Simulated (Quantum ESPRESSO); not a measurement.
# Near-edge structure at the Mg K edge of Mg (Magnesium, P6_3/mmc), part 2 of 4

Aim: the near-edge shape at the Mg K edge of Mg (Magnesium, P6_3/mmc), and what the core hole does to it.

Quantum ESPRESSO 7.5; X-ray absorption near-edge structure, plane-wave PAW PBE, one-electron final states by a Lanczos continued fraction.

So far. Step 2 (The field without a hole): The mesh shows no gap, so the system is treated as a metal and the core electron is put at the Fermi level (neutral cell). Step 3 (Spectrum without a core hole, Mg atom 1): Main maxima below 24 eV (height): 3.2 eV (0.70), 10.3 eV (1.20), 13.1 eV (1.29), 14.2 eV (1.50), 16.7 eV (1.46), 17.9 eV (1.33) and 19.2 eV (1.29). A K edge sees empty p states on the absorber.

### 6. The atom with a core hole

Level of this step: all-electron atom with a core hole and its PAW potential, PBE, scalar-relativistic (Quantum ESPRESSO).

The frozen core must hold the hole, so the absorber gets a data set of its own.

File Mg.pbe-nx-kjpaw-1sch.ld1.in:

```
&input
   title='Mg', zed=12., rel=1, iswitch=3, dft='PBE',
   config='1s1 2s2 2p6 3s2 3p1 3d-1'
/
&inputp
   file_pseudopw='Mg.pbe-nx-kjpaw-1sch.UPF', author='',
   lpaw=.true.,
   pseudotype=3,
   lloc=-1,
   rcloc=2.0,
   which_augfun='PSQ',
   rmatch_augfun_nc=.true.,
   nlcc=.true.,
   new_core_ps=.true.,
   rcore=1.6,
   tm=.true.,
   zval=3,
   lgipaw_reconstruction=.true., use_paw_as_gipaw=.true.
/
6
3S  1  0  2.00  0.00  1.80  2.10  0.0
3S  1  0  0.00  4.00  1.80  2.10  0.0
3P  2  1  1.00  0.00  1.80  2.10  0.0
3P  2  1  0.00  3.00  1.80  2.10  0.0
3D  3  2  0.00  0.10  1.80  2.10  0.0
3D  3  2  0.00  1.00  1.80  2.10  0.0
```

Run with:

```bash
ld1.x < Mg.pbe-nx-kjpaw-1sch.ld1.in > Mg.pbe-nx-kjpaw-1sch.ld1.out
```

Output:

```text
     [... banner and references ...]
PAW data will be used for GIPAW calculation
     --------------------------- All-electron run ----------------------------

     Mg
     scalar relativistic calculation

     atomic number is 12.00
     dft =PBE   lsd =0 sic =0 latt =0  beta=0.20 tr2=1.0E-14
     Exchange-correlation= PBE
                           (   1   4   3   4   0   0   0)
     mesh =1129 r(mesh) = 100.99726 a.u. xmin = -7.00 dx = 0.01250
     1 Ry =  13.60569312 eV, c = 137.03599908

     n l     nl                  e(Ry)          e(Ha)          e(eV)
     1 0     1S 1( 1.00)      -101.2275       -50.6137     -1377.2702
     2 0     2S 1( 2.00)        -7.5066        -3.7533      -102.1320
     2 1     2P 1( 6.00)        -5.1860        -2.5930       -70.5598
[...]
final scf error:  9.5E-15 reached in  32 iterations

     Etot =    -303.798208 Ry,    -151.899104 Ha,   -4133.385183 eV

     Ekin =     303.859868 Ry,     151.929934 Ha,    4134.224115 eV
     Encl =    -743.926233 Ry,    -371.963116 Ha,  -10121.632027 eV
     Eh   =     162.911612 Ry,      81.455806 Ha,    2216.525404 eV
     Exc  =     -26.643455 Ry,     -13.321728 Ha,    -362.502675 eV

     normalization and overlap integrals

     s(1S/1S) =  1.000000  <r> =   0.1274  <r2> =    0.0218  r(max) =   0.0833
     s(1S/2S) = -0.000599
     s(1S/3S) = -0.000153
     s(2S/2S) =  1.000000  <r> =   0.6486  <r2> =    0.5042  r(max) =   0.5169
     s(2S/3S) = -0.000077
     s(2P/2P) =  1.000000  <r> =   0.6047  <r2> =    0.4640  r(max) =   0.4285
     s(2P/3P) = -0.000050
     s(3S/3S) =  1.000000  <r> =   2.6054  <r2> =    7.9198  r(max) =   2.1492
     s(3P/3P) =  1.000000  <r> =   3.4034  <r2> =   13.9541  r(max) =   2.6250

[...]
final scf error:  9.5E-15 reached in  32 iterations

     Etot =    -303.798208 Ry,    -151.899104 Ha,   -4133.385183 eV

     Ekin =     303.859868 Ry,     151.929934 Ha,    4134.224115 eV
     Encl =    -743.926233 Ry,    -371.963116 Ha,  -10121.632027 eV
     Eh   =     162.911612 Ry,      81.455806 Ha,    2216.525404 eV
     Exc  =     -26.643455 Ry,     -13.321728 Ha,    -362.502675 eV

     normalization and overlap integrals

     s(1S/1S) =  1.000000  <r> =   0.1274  <r2> =    0.0218  r(max) =   0.0833
     s(1S/2S) = -0.000599
     s(1S/3S) = -0.000153
     s(2S/2S) =  1.000000  <r> =   0.6486  <r2> =    0.5042  r(max) =   0.5169
     s(2S/3S) = -0.000077
     s(2P/2P) =  1.000000  <r> =   0.6047  <r2> =    0.4640  r(max) =   0.4285
     s(2P/3P) = -0.000050
     s(3S/3S) =  1.000000  <r> =   2.6054  <r2> =    7.9198  r(max) =   2.1492
     s(3P/3P) =  1.000000  <r> =   3.4034  <r2> =   13.9541  r(max) =   2.6250

     ------------------------ End of All-electron run ------------------------

     ---------------------- Testing the pseudopotential ----------------------

     Mg
     scalar relativistic calculation

     atomic number is 12.00   valence charge is  3.00
     dft = SLA  PW   PBX  PBC   lsd =0 sic =0 latt =0  beta=0.20 tr2=1.0E-14
     mesh =1129 r(mesh) = 100.99726 xmin = -7.00 dx = 0.01250

     n l     nl             e AE (Ry)        e PS (Ry)    De AE-PS (Ry)
     1 0     3S   1( 2.00)       -0.54886       -0.54886        0.00000
     2 1     3P   1( 1.00)       -0.20784       -0.20784        0.00000

     eps = 2.2E-16  iter =  3

     Etot =    -303.798208 Ry,    -151.899104 Ha,   -4133.385183 eV
     Etotps =   -28.971871 Ry,     -14.485935 Ha,    -394.182379 eV

     Ekin =       5.460011 Ry,       2.730006 Ha,      74.287236 eV
     Encl =     -10.645357 Ry,      -5.322678 Ha,    -144.837460 eV
     Ehrt =       2.856930 Ry,       1.428465 Ha,      38.870511 eV
     Ecxc =     -26.643454 Ry,     -13.321727 Ha,    -362.502666 eV
     (Ecc =      -1.956605 Ry,      -0.978302 Ha,     -26.620962 eV)

     ---------------------- End of pseudopotential test ----------------------
```

Wall time 0.99 s (1 MPI rank of Intel Xeon Platinum 8124M at 3.00GHz (Skylake/Cascade Lake), shared host); peak memory 0.13 GiB.

Removing the core electron and adding it to the valence shell costs the free atom 1316.5 eV.

### 7. Supercell with XCH, Mg atom 1

The holes are 5.6 Å apart. The excited electron is kept in the cell, where it fills the lowest empty states and screens the hole.

File scf.in:

```
&control
   calculation='scf', prefix='x', pseudo_dir='../pp', outdir='tmp', tprnfor=.true.
/
&system
   ibrav=0, nat=6, ntyp=2, nbnd=11
   ecutwfc=40, ecutrho=220
   occupations='smearing', smearing='mv', degauss=0.015
/
&electrons
   conv_thr=6.0e-08, electron_maxstep=120
   mixing_beta=0.5
/
ATOMIC_SPECIES
Mg0 1.0 Mg.pbe-nx-kjpaw-1sch.UPF
Mg 1.0 Mg.pbe-nx-kjpaw.UPF
CELL_PARAMETERS angstrom
  -4.81395000 2.77933533 0.00000000
  -4.81395000 -2.77933533 0.00000000
  3.20930000 0.00000000 5.21030000
ATOMIC_POSITIONS crystal
Mg0  0.25000000 0.91666667 0.75000000
Mg   0.58333333 0.25000000 0.75000000
Mg   0.91666667 0.58333333 0.75000000
Mg   0.41666667 0.75000000 0.25000000
Mg   0.75000000 0.08333333 0.25000000
Mg   0.08333333 0.41666667 0.25000000
K_POINTS automatic
6 6 6 0 0 0
```

Run with:

```bash
OMP_NUM_THREADS=1 mpirun --oversubscribe --bind-to none -np 4 pw.x -nk 4 -in scf.in > scf.out
```

Output:

```text
     [... banner and references ...]
[banner, memory and clock lines left out]
using ibrav=0 with symmetry is DISCOURAGED, use correct ibrav instead

     G-vector sticks info

     bravais-lattice index     =            0
     lattice parameter (alat)  =      10.5044  a.u.
     unit-cell volume          =     940.8748 (a.u.)^3
     number of atoms/cell      =            6
     number of atomic types    =            2
     number of electrons       =        13.00
     number of Kohn-Sham states=           11
     kinetic-energy cutoff     =      40.0000  Ry
     charge density cutoff     =     220.0000  Ry
     scf convergence threshold =      6.0E-08
     mixing beta               =       0.5000
     number of iterations used =            8  plain     mixing
     Exchange-correlation= SLA  PW   PBX  PBC
                           (   1   4   3   4   0   0   0)

     celldm(1)=  10.504365  celldm(2)=   0.000000  celldm(3)=   0.000000
     celldm(4)=   0.000000  celldm(5)=   0.000000  celldm(6)=   0.000000

     crystal axes: (cart. coord. in units of alat)
               a(1) = (  -0.866025   0.500000   0.000000 )
               a(2) = (  -0.866025  -0.500000   0.000000 )
               a(3) = (   0.577350   0.000000   0.937328 )

     reciprocal axes: (cart. coord. in units 2 pi/alat)
               b(1) = ( -0.577350  1.000000  0.355621 )
               b(2) = ( -0.577350 -1.000000  0.355621 )
               b(3) = (  0.000000  0.000000  1.066862 )

     PseudoPot. #1 for Mg:     Pseudo is Projector augmented-wave + core cor, Zval =  3.0

     PseudoPot. #2 for Mg:     Pseudo is Projector augmented-wave + core cor, Zval =  2.0

[...]
k = 0.1925 0.6667 0.0593 (  4011 PWs)   bands (ev):

[...]
k = 0.1925 0.6667 0.2371 (  4010 PWs)   bands (ev):

[...]
k = 0.1925 0.6667-0.2964 (  4019 PWs)   bands (ev):

[...]
k = 0.0000 0.6667-0.0000 (  4020 PWs)   bands (ev):

    -1.6928  -0.8260  -0.5608   1.0655   1.0666   3.7371   3.8685   5.1115
     5.3622   5.5512   6.9647

          k = 0.0000 0.6667 0.1778 (  4016 PWs)   bands (ev):

    -1.6820  -0.9806  -0.1667   0.2514   2.2809   2.3828   4.7723   4.9640
     5.6577   6.0405   6.2198

     the Fermi energy is     3.7757 ev

!    total energy              =    -197.33292271 Ry
     total all-electron energy =     -2307.430296 Ry
     estimated scf accuracy    <          6.6E-09 Ry
     smearing contrib. (-TS)   =      -0.00008782 Ry
     internal energy E=F+TS    =    -197.33283489 Ry

     The total energy is F=E-TS. E is the sum of the following terms:
     one-electron contribution =       9.08709588 Ry
     hartree contribution      =       0.19466622 Ry
     xc contribution           =     -24.30931757 Ry
     ewald contribution        =     -15.29012909 Ry
     one-center paw contrib.   =    -167.01515033 Ry

     convergence has been achieved in   8 iterations

     Forces acting on atoms (cartesian axes, Ry/au):

     atom    1 type  1   force =     0.00000000    0.00000000    0.00000000
     atom    2 type  2   force =    -0.00000000    0.00000000   -0.00134869
     atom    3 type  2   force =    -0.00000000    0.00000000    0.00134869
     atom    4 type  2   force =    -0.00000000   -0.00451195   -0.00000000
     atom    5 type  2   force =     0.00390746    0.00225597   -0.00000000
     atom    6 type  2   force =    -0.00390746    0.00225597    0.00000000

     Total force =     0.008044     Total SCF correction =     0.000011

     XML data file, charge density, pseudopotentials, collected wavefunctions
```

The job ended after 19 s (4 MPI ranks; peak memory 0.14 GiB).

Energy with the hole: -31394.189 eV, cores included.

### 8. Spectrum with XCH, Mg atom 1

The Lanczos recursion gives the spectrum without computing empty bands; each polarisation needs a run of its own on the full k mesh. xe0 is set between filled and empty states, and states below it are cut, here at the Fermi level, which holds the excited electron. The file of filecore holds the core orbital, taken from the hole-free data set.

File xspectra.in:

```
&input_xspectra
   calculation='xanes_dipole', edge='K'
   prefix='x', outdir='tmp', xiabs=1, xe0=3.7757
   xonly_plot=.false., x_save_file='xanes.sav'
   xniter=3000, xcheck_conv=20, xerror=0.005
   xcoordcrys=.false., xepsilon(1)=1, xepsilon(2)=0, xepsilon(3)=0
/
&plot
   xnepoint=413, xemin=-10, xemax=45, terminator=.true., cut_occ_states=.true.
   xgamma=0.4
/
&pseudos
   filecore='../Mg.wfc'
/
&cut_occ
   cut_desmooth=0.1, cut_stepl=0.05, cut_stepu=0.05, cut_ierror=1e-5
/
7 7 7 0 0 0
```

xspectra_1.in, as its differences from xspectra.in of step 8:

```diff
@@ -5,3 +5,3 @@
    xniter=3000, xcheck_conv=20, xerror=0.005
-   xcoordcrys=.false., xepsilon(1)=1, xepsilon(2)=0, xepsilon(3)=0
+   xcoordcrys=.false., xepsilon(1)=0, xepsilon(2)=0, xepsilon(3)=1
 /
```

Run with:

```bash
OMP_NUM_THREADS=1 mpirun --oversubscribe --bind-to none -np 4 xspectra.x -nk 4 -in xspectra.in > xspectra.out
```

Output:

```text
     [... banner and references ...]
Reading input_file

     calculation: xanes_dipole

     xepsilon  [cartesian coordinates]:   1.000000   0.000000   0.000000

     xonly_plot: FALSE
        => complete calculation: Lanczos + spectrum plot

     filecore (core-wavefunction file): ../Mg.wfc

     main plot parameters:
        cut_occ_states: TRUE
        gamma_mode:  constant
        -> using xgamma [eV]:  0.40
        xemin [eV]: -10.00
        xemax [eV]:  45.00
        xnepoint:  413
        xe0 [eV]:   3.775700 (energy zero read in input file)

     WARNING: variable ef_r is obsolete

                      Reading SCF save directory: x.save

     tmp/x.save/

     Exchange-correlation= PBE
                           (   1   4   3   4   0   0   0)

     G-vector sticks info

                           Getting the Fermi energy

     From SCF save directory:
        ehomo [eV]:    4.0939 (highest occupied level)
        elumo [eV]:    4.1448 (lowest occupied level)
        ef    [eV]:    4.0939

     -> ef (in eV) will be written in x_save_file

                           Energy zero of the spectrum

     -> ef will NOT be used as energy zero of the spectrum
       (because xe0 read in input file)

     G-vector sticks info

     bravais-lattice index     =            0
     lattice parameter (alat)  =      10.5044  a.u.
     unit-cell volume          =     940.8748 (a.u.)^3
     number of atoms/cell      =            6
     number of atomic types    =            2
     number of electrons       =        13.00
     number of Kohn-Sham states=           11
     kinetic-energy cutoff     =      40.0000  Ry
     charge density cutoff     =     220.0000  Ry
     Exchange-correlation= PBE
                           (   1   4   3   4   0   0   0)

     celldm(1)=  10.504365  celldm(2)=   0.000000  celldm(3)=   0.000000
     celldm(4)=   0.000000  celldm(5)=   0.000000  celldm(6)=   0.000000

     crystal axes: (cart. coord. in units of alat)
               a(1) = (  -0.866025   0.500000   0.000000 )
               a(2) = (  -0.866025  -0.500000   0.000000 )
               a(3) = (   0.577350   0.000000   0.937328 )

     reciprocal axes: (cart. coord. in units 2 pi/alat)
               b(1) = ( -0.577350  1.000000  0.355621 )
               b(2) = ( -0.577350 -1.000000  0.355621 )
               b(3) = (  0.000000  0.000000  1.066862 )

     PseudoPot. #1 for Mg:     Pseudo is Projector augmented-wave + core cor, Zval =  3.0

     PseudoPot. #2 for Mg:     Pseudo is Projector augmented-wave + core cor, Zval =  2.0

     atomic species   valence    mass     pseudopotential
     Mg0               3.00     1.00000     Mg( 1.00)
     Mg                2.00     1.00000     Mg( 1.00)

      6 Sym. Ops. (no inversion) found

   Cartesian axes

     site n.     atom                  positions (alat units)
         1        Mg0    tau(   1) = (  -0.5773503  -0.3333333   0.7029963  )
         2        Mg     tau(   2) = (  -0.2886751   0.1666667   0.7029963  )
         3        Mg     tau(   3) = (  -0.8660254   0.1666667   0.7029963  )
         4        Mg     tau(   4) = (  -0.8660254  -0.1666667   0.2343321  )
         5        Mg     tau(   5) = (  -0.5773503   0.3333333   0.2343321  )
         6        Mg     tau(   6) = (  -0.2886751  -0.1666667   0.2343321  )

     number of k points=   343  Marzari-Vanderbilt smearing, width (Ry)=  0.0150

     Number of k-points >= 100: set verbosity='high' to print them.

     Dense  grid:    51887 G-vectors     FFT dimensions: (  54,  54,  60)

     Smooth grid:    32163 G-vectors     FFT dimensions: (  48,  48,  48)

     The potential is recalculated from file :
     tmp/x.save/charge-density

     Starting wfcs are   24 atomic wfcs
     Checking if some PAW data can be deallocated...

               Reading core wavefunction file for the absorbing atom

     ../Mg.wfc successfully read

                              Attributing the PAW radii
                     for the absorbing atom [units: Bohr radius]

        PAW proj 1: r_paw(l= 0)= 3.15  (1.5*r_cut)
        PAW proj 2: r_paw(l= 0)= 3.15  (1.5*r_cut)
        PAW proj 3: r_paw(l= 1)= 3.15  (1.5*r_cut)
        PAW proj 4: r_paw(l= 1)= 3.15  (1.5*r_cut)
        PAW proj 5: r_paw(l= 2)= 3.15  (1.5*r_cut)
        PAW proj 6: r_paw(l= 2)= 3.15  (1.5*r_cut)

        NB: The calculation will not necessary use all these r_paw values.
            - For a edge in the electric-dipole approximation,
              only the r_paw(l=1) values are used.
            - For a K edge in the electric-quadrupole approximation,
              only the r_paw(l=2) values are used.

            - For a L2 or L3 edge in the electric-quadrupole approximation,

              all projectors (s, p and d) are used.

                          Starting XANES calculation
                     in the electric dipole approximation

     Method of calculation based on the Lanczos recursion algorithm
        - STEP 1: Construction of a kpoint-dependent Lanczos basis,
          in which the Hamiltonian is tridiagonal (each 'iter'
          corresponds to the calculation of one more Lanczos vector)
        - STEP 2: Calculation of the cross-section as a continued fraction
          averaged over the k-points.

     ... Begin STEP 1 ...

        Radial transition matrix element(s) used in the calculation of the
        initial vector of the Lanczos basis (|tilde{phi}_abs> normalized)
        | For PAW proj. (l=1) #1: radial matrix element =   0.027604664
        | For PAW proj. (l=1) #2: radial matrix element =   0.044924235

NB: the    86 k-point are not all listed below because npool=  4
        |-------------------------------------------------------------
        ! k-point #     1:  ( 0.0000,  0.0000,  0.0000),  0.0058,   1
        |-------------------------------------------------------------
 okvan= T
        |   Norm of the initial Lanczos vector: 0.28676399E-01
        |   Estimated error at iter     20:   1.00542260
        |   Estimated error at iter     40:   0.48531894
        |   Estimated error at iter     60:   0.21210169
        |   Estimated error at iter     80:   0.18729860
        |   Estimated error at iter    100:   0.27715134
[...]
!   => CONVERGED at iter    320 with error=  0.00262033
        |-------------------------------------------------------------
        ! k-point #     2:  ( 0.0000,  0.0000,  0.1524),  0.0058,   1
        |-------------------------------------------------------------
 okvan= T
        |   Norm of the initial Lanczos vector: 0.28676314E-01
[...]
!   => CONVERGED at iter    360 with error=  0.00254282
        |-------------------------------------------------------------
     [... 83 further k-points ...]
        ! k-point #    86:  (-0.4949, -0.5714,  0.4572),  0.0058,   1
        |-------------------------------------------------------------
 okvan= T
        |   Norm of the initial Lanczos vector: 0.28676462E-01
[...]
|   Estimated error at iter    400:   0.00901982
        |   Estimated error at iter    420:   0.00502832
        |   Estimated error at iter    440:   0.00744516
        !   => CONVERGED at iter    460 with error=  0.00279131

     Results of STEP 1 successfully written in x_save_file
     x_save_file name:
     ->  xanes.sav
     x_save_file version:  2

     ... End STEP 1 ...

     ... Begin STEP 2 ...

     The spectrum is calculated using the following parameters:
        xe0 [eV]:    3.7757
        the occupied states are elimintate from the spectrum
        xemin [eV]: -10.00
        xemax [eV]:  45.00
        xnepoint:  413
        constant broadening parameter [eV]:    0.400
        Core level energy [eV]:  -1303.
         (from electron binding energy of neutral atoms in X-ray data booklet)

     Cross-section successfully written in xanes.dat

     ... End STEP 2 ...

                                END JOB XSpectra
```

Wall time 6.5 min (4 MPI ranks); peak memory 0.11 GiB.

The Mg K spectrum, Mg atom 1, excited-electron core hole (neutral cell) (energy from the energy zero of the input (xe0, at the border of filled and empty states); intensity scaled to a mean of 1 over the first 20 eV; the points at xe0, where the cut of filled states can leave a spike, are interpolated; polarised curves are means over the symmetry-equivalent atoms):

| E (eV) | isotropic | ε ⊥ c | ε ∥ c |
| --- | --- | --- | --- |
| -2.0 | 0.05 | 0.05 | 0.06 |
| -1.4 | 0.07 | 0.07 | 0.08 |
| -0.8 | 0.12 | 0.11 | 0.12 |
| -0.2 | 0.29 | 0.27 | 0.32 |
| 0.4 | 0.60 | 0.56 | 0.69 |
| 1.0 | 0.73 | 0.69 | 0.81 |
| 1.6 | 0.81 | 0.80 | 0.82 |
| 2.2 | 0.82 | 0.81 | 0.85 |
| 2.8 | 0.90 | 0.94 | 0.82 |
| 3.4 | 0.92 | 0.96 | 0.85 |
| 4.0 | 0.85 | 0.86 | 0.82 |
| 4.6 | 0.91 | 0.93 | 0.87 |
| 5.2 | 0.97 | 0.98 | 0.94 |
| 5.8 | 1.03 | 1.08 | 0.92 |
| 6.4 | 1.07 | 1.10 | 1.02 |
| 7.0 | 1.15 | 1.15 | 1.17 |
| 7.6 | 1.05 | 1.03 | 1.09 |
| 8.2 | 1.14 | 1.04 | 1.33 |
| 8.8 | 1.22 | 1.12 | 1.40 |
| 9.4 | 1.12 | 1.07 | 1.21 |
| 10.0 | 1.11 | 1.11 | 1.12 |
| 10.6 | 1.13 | 1.15 | 1.10 |
| 11.2 | 1.09 | 1.11 | 1.06 |
| 11.8 | 1.28 | 1.35 | 1.14 |
| 12.4 | 1.31 | 1.41 | 1.11 |
| 13.0 | 1.15 | 1.17 | 1.11 |
| 13.6 | 1.24 | 1.20 | 1.31 |
| 14.2 | 1.10 | 1.10 | 1.09 |
| 14.8 | 1.12 | 1.15 | 1.07 |
| 15.4 | 1.06 | 1.02 | 1.13 |
| 16.0 | 1.01 | 0.97 | 1.08 |
| 16.6 | 0.99 | 1.03 | 0.90 |
| 17.2 | 1.02 | 1.07 | 0.91 |
| 17.8 | 0.91 | 0.92 | 0.89 |
| 18.4 | 0.86 | 0.84 | 0.91 |
| 19.0 | 0.79 | 0.76 | 0.86 |
| 19.6 | 0.76 | 0.70 | 0.86 |
| 20.2 | 0.73 | 0.68 | 0.82 |
| 20.8 | 0.69 | 0.67 | 0.73 |
| 21.4 | 0.61 | 0.57 | 0.70 |
| 22.0 | 0.53 | 0.49 | 0.62 |
| 22.6 | 0.46 | 0.44 | 0.51 |
| 23.2 | 0.47 | 0.45 | 0.50 |
| 23.8 | 0.49 | 0.46 | 0.56 |
| 24.4 | 0.54 | 0.50 | 0.62 |
| 25.0 | 0.63 | 0.59 | 0.72 |
| 25.6 | 0.77 | 0.79 | 0.74 |
| 26.2 | 0.89 | 0.96 | 0.76 |
| 26.8 | 1.04 | 1.18 | 0.77 |
| 27.4 | 1.14 | 1.34 | 0.73 |
| 28.0 | 1.08 | 1.18 | 0.87 |
| 28.6 | 1.24 | 1.32 | 1.07 |
| 29.2 | 1.38 | 1.39 | 1.37 |
| 29.8 | 1.36 | 1.39 | 1.30 |
| 30.4 | 1.27 | 1.33 | 1.15 |
| 31.0 | 1.26 | 1.32 | 1.13 |
| 31.6 | 1.26 | 1.22 | 1.35 |

Main maxima below 24 eV (height): 3.2 eV (0.93), 6.8 eV (1.18), 8.7 eV (1.22), 10.3 eV (1.16), 12.2 eV (1.34), 13.6 eV (1.24) and 14.8 eV (1.12). 

The total-energy difference is 1314.22 eV. One term is added: -12.99 eV, since the hole is spin-paired here and a spin-polarised one costs that much less in the free atom (computed apart). The photon energy is then 1301.23 eV. The tabulated edge of the element is 1303 eV. The functional leaves an error of a few eV in such absolute values.

(Part 2 of 4 ends here.)

[Banner, clock and machine lines of the logs are left out without a mark of their own.]

[Logs are printed without paths, hosts, clocks, repeated set-up lines and the standing remarks that a program may print on its own settings, such as how far it seeks lower states.]

[Hosts, paths, dates, database ids (printed as entryN), source tags and the programs' standing remarks are cut or masked in the printed files.]

[Lists of maxima count a maximum above −3 eV only where it reaches 4 % of the highest in the window and stands out from its surroundings by 2 % of it (1.5 % where it reaches 55 %); shoulders and weaker maxima are passed over, and of the rest the first, up to two pre-edge ones and the few strongest are named.]
